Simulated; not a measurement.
Consider Zr(0001).

The structure is that after relaxation.

The cell holds 4 atoms: 4 Zr. Cell: a = 3.230 Å, b = 3.230 Å, c = 25.718 Å, α = 90.0°, β = 90.0°, γ = 60.0°. Vacuum lies along c.

```xyz
4
Lattice="3.2300 0.0000 0.0000 1.6150 2.7973 0.0000 0.0000 0.0000 25.7181" Properties=species:S:1:pos:R:3
Zr    3.2300    1.8648    9.0000
Zr    0.0000    0.0000   11.5727
Zr    3.2300    1.8648   14.2450
Zr    0.0000    0.0000   16.6846
```

Computed with an electronic-structure code: plane-wave DFT, PBE, built-in PAW. Run with cutoff 420 eV, 12×12×1 k-mesh, smearing width 0.1 eV, metal Zr, face 0001, adsorbate Ba, site fcc, 4 layers, coverage 0, PAW set soft 2. Values taken over the cell's volume include its vacuum.

Running mean over 2.573 Å of the planar mean; the ramp of the sawtooth is left out.

Q: What does the calculation give for the electron's electrostatic potential energy less the Fermi level against z?

In the vacuum the potential turns flat, and its height over the Fermi level, 4.18 eV, is the work function of the face beside that plateau.

The electron's electrostatic potential energy less the Fermi level by z:

```tsv
z (Å)	electron's electrostatic potential energy less the Fermi level (eV)
3.5	4.18
4.0	4.18
4.5	4.17
5.0	4.15
5.5	4.09
6.0	3.92
6.5	3.43
7.0	2.15
7.5	-1.01
8.0	-5.14
8.5	-7.74
9.0	-8.45
9.5	-8.43
10.0	-8.32
10.5	-8.28
11.0	-8.29
11.5	-8.29
12.0	-8.16
12.5	-7.78
13.0	-7.60
13.5	-7.92
14.0	-8.25
14.5	-8.50
15.0	-9.02
15.5	-9.34
16.0	-9.04
16.5	-8.65
17.0	-8.19
17.5	-6.36
18.0	-2.56
18.5	1.19
19.0	3.09
19.5	3.78
20.0	4.03
20.5	4.12
21.0	4.15
21.5	4.16
22.0	4.16
22.5	4.16
```

Measured cost of this study's runs, whether or not they are used above (PBE, cutoff 420 eV), all on 4 threads of Arm Neoverse V1, shared host:

| run | formula | atoms | k-mesh | wall time |
| --- | --- | --- | --- | --- |
| relaxation of atoms | Zr | 4 | 12×12×1 | 14 s |
| relaxation of atoms | BaZr36 | 37 | 4×4×1 | 17 min |
| relaxation of atoms and DOS | BaZr16 | 17 | 6×6×1 | 2.7 min |

[Logs are printed without paths, hosts, clocks, repeated set-up lines and the standing remarks that a program may print on its own settings, such as how far it seeks lower states.]

[Hosts, paths, dates, database ids (printed as entryN), source tags and the programs' standing remarks are cut or masked in the printed files.]

[Maps of the electrostatic potential energy from the program leave out the sawtooth potential of an applied field or a dipole correction, so their vacuum need not be flat; planar profiles and work functions include it.]
